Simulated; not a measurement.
Computed results, one entry a study.

```cif
data_hpt9
_symmetry_space_group_name_H-M 'P 1'
_symmetry_Int_Tables_number 1
_cell_length_a 2.7719
_cell_length_b 2.7719
_cell_length_c 37.0057
_cell_angle_alpha 90.000
_cell_angle_beta 90.000
_cell_angle_gamma 60.000
_cell_volume 246.23
loop_
_atom_site_label
_atom_site_type_symbol
_atom_site_fract_x
_atom_site_fract_y
_atom_site_fract_z
_atom_site_occupancy
Pt1 Pt 0.33333 0.33333 0.26517 1
Pt2 Pt 0.66667 0.66667 0.32843 1
Pt3 Pt 0.00000 0.00000 0.38984 1
Pt4 Pt 0.33333 0.33333 0.45100 1
Pt5 Pt 0.66667 0.66667 0.51216 1
Pt6 Pt 0.00000 0.00000 0.57332 1
Pt7 Pt 0.33333 0.33333 0.63428 1
Pt8 Pt 0.66667 0.66667 0.69512 1
Pt9 Pt 0.00000 0.00000 0.75667 1
H10 H 0.00000 0.00000 0.24014 1
_calc_subject 'Surface bands of Pt(111), 9 layers, H below'
_calc_method 'plane-wave DFT, PBEsol, built-in PAW (and 2 further levels or steps)'
_calc_program 'unnamed code'
_calc_settings_of_one_run 'cutoff 420 eV, 18×18×1 k-mesh, Fermi-Dirac occupations, smearing width 0.05 eV, surface Pt(111), 9 layers, H below, PAW set soft 2'
_calc_cost '5 runs, 9.7 min in all on 4 threads of Intel Xeon 6975P-C (Granite Rapids), shared host (the runs of this entry)'
_calc_notes 'The program’s warnings: xc potential rough in thin density. The in-plane lattice is held at a typed value, so part of the relaxation answers the strain against the functional’s own lattice constant. Image-potential states are missing at this level, since the potential falls off too fast in the vacuum.'
_calc_work_function_upper_face '5.80 eV'
_calc_work_function_lower_face '5.18 eV'
_calc_largest_split_over_2k_that_stays_linear_in_k '1.21 eV Å'
_calc_surface_weighted_level_nearest_the_fermi_level_at_the_zone_centre '0.183 eV'
_calc_surface_weighted_level_nearest_the_fermi_level_at_k '-1.65 eV'
_calc_surface_weighted_level_nearest_the_fermi_level_at_m '0.0672 eV'
```

[Logs are printed without paths, hosts, clocks, repeated set-up lines and the standing remarks that a program may print on its own settings, such as how far it seeks lower states.]

[Hosts, paths, dates, database ids (printed as entryN), source tags and the programs' standing remarks are cut or masked in the printed files.]

[Maps of the electrostatic potential energy from the program leave out the sawtooth potential of an applied field or a dipole correction, so their vacuum need not be flat; planar profiles and work functions include it.]
